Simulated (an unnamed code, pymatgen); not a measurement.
**Indexing a powder pattern**

A single-phase powder gives the lines below with neutrons of λ = 1.622 Å. It contains Mn, Al and Mg.

Simulated with pymatgen: kinematic powder neutron diffraction, constant wavelength, bound coherent scattering lengths of natural elements, Lorentz factor 1/(sin² θ cos θ), nuclear scattering alone; isotropic B of 1.07 Å² (Mn), 1.57 Å² (Al) and 1.38 Å² (Mg). Listed are lines of intensity 0.1 or more between 10° and 80°.

```csv
2θ (°),d (Å),I
16.225,5.7470,100.0
32.787,2.8735,9.0
34.534,2.7323,86.2
34.686,2.7206,33.7
38.375,2.4676,0.3
48.358,1.9800,9.7
48.474,1.9756,30.9
49.640,1.9320,2.2
50.093,1.9157,4.7
52.573,1.8313,38.0
60.773,1.6033,10.6
61.975,1.5752,20.7
62.268,1.5685,4.4
64.913,1.5112,2.2
68.731,1.4367,0.2
71.908,1.3813,27.9
72.833,1.3661,0.9
73.195,1.3603,9.3
75.207,1.3291,19.2
79.250,1.2716,28.4
```

Find the lattice, the cell and the symmetry.

The lines index on tetragonal axes, where 1/d² = (h² + k²)/a² + l²/c². Least squares over the listed lines gives 1/a² = 0.066978 and 1/c² = 0.007569 Å⁻².

```
2θ (°)  1/d² obs  hkl  1/d² calc
16.225   0.03028  002    0.03028
32.787   0.12111  004    0.12111
34.534   0.13396  110    0.13396
34.686   0.13510  103    0.13510
38.375   0.16423  112    0.16423
48.358   0.25507  114    0.25507
48.474   0.25622  105    0.25621
49.640   0.26790  200    0.26791
50.093   0.27250  006    0.27250
52.573   0.29819  202    0.29819
60.773   0.38902  204    0.38902
61.975   0.40302  213    0.40301
62.268   0.40645  116    0.40646
64.913   0.43788  107    0.43788
68.731   0.48444  008    0.48444
71.908   0.52413  215    0.52412
72.833   0.53582  220    0.53582
73.195   0.54042  206    0.54041
75.207   0.56610  222    0.56610
79.250   0.61841  118    0.61840
```

Cell: a = 3.8640 Å, c = 11.4939 Å; volume 171.6 Å³.

All indices obey h+k+l=2n, so the lattice is body-centred (I). The space group sets no further condition on zones or rows. Absences alone leave I4, I-4, I4/m, I422, I4mm, I-4m2, I-42m and I4/mmm; intensities must choose among them.

The lines alone don't give the cell's content. In the model, 2 formula units of MgMn2Al2 fill the cell, 17.2 Å³ a site, density 3.64 g/cm³.

The structure behind the pattern is MgMn₂Al₂ in I4/mmm (no. 139):

| site | atom | x | y | z |
| --- | --- | --- | --- | --- |
| 4d | Mn | 0 | 1/2 | 1/4 |
| 4e | Al | 1/2 | 1/2 | 0.1109 |
| 2a | Mg | 0 | 0 | 0 |

The structure is made up (other elements in a known structure type) and was relaxed with DFT (PBE) in that symmetry; it need not be stable.

Run times and hardware (MgMn2Al2), all on 4 threads of AMD EPYC 9B45 (Zen 5), shared host:

| program | run | level | atoms | k-mesh | cutoff | wall time |
| --- | --- | --- | --- | --- | --- | --- |
| pymatgen | neutron powder pattern | – | – | – | – | 1.3 s |
| unnamed code | cell relaxation | PBE, spin-polarised | 5 | 9×9×9 | 420 eV | 20 s |

[Logs are printed without paths, hosts, clocks, repeated set-up lines and the standing remarks that a program may print on its own settings, such as how far it seeks lower states.]

[A formula made up here can match a known compound.]
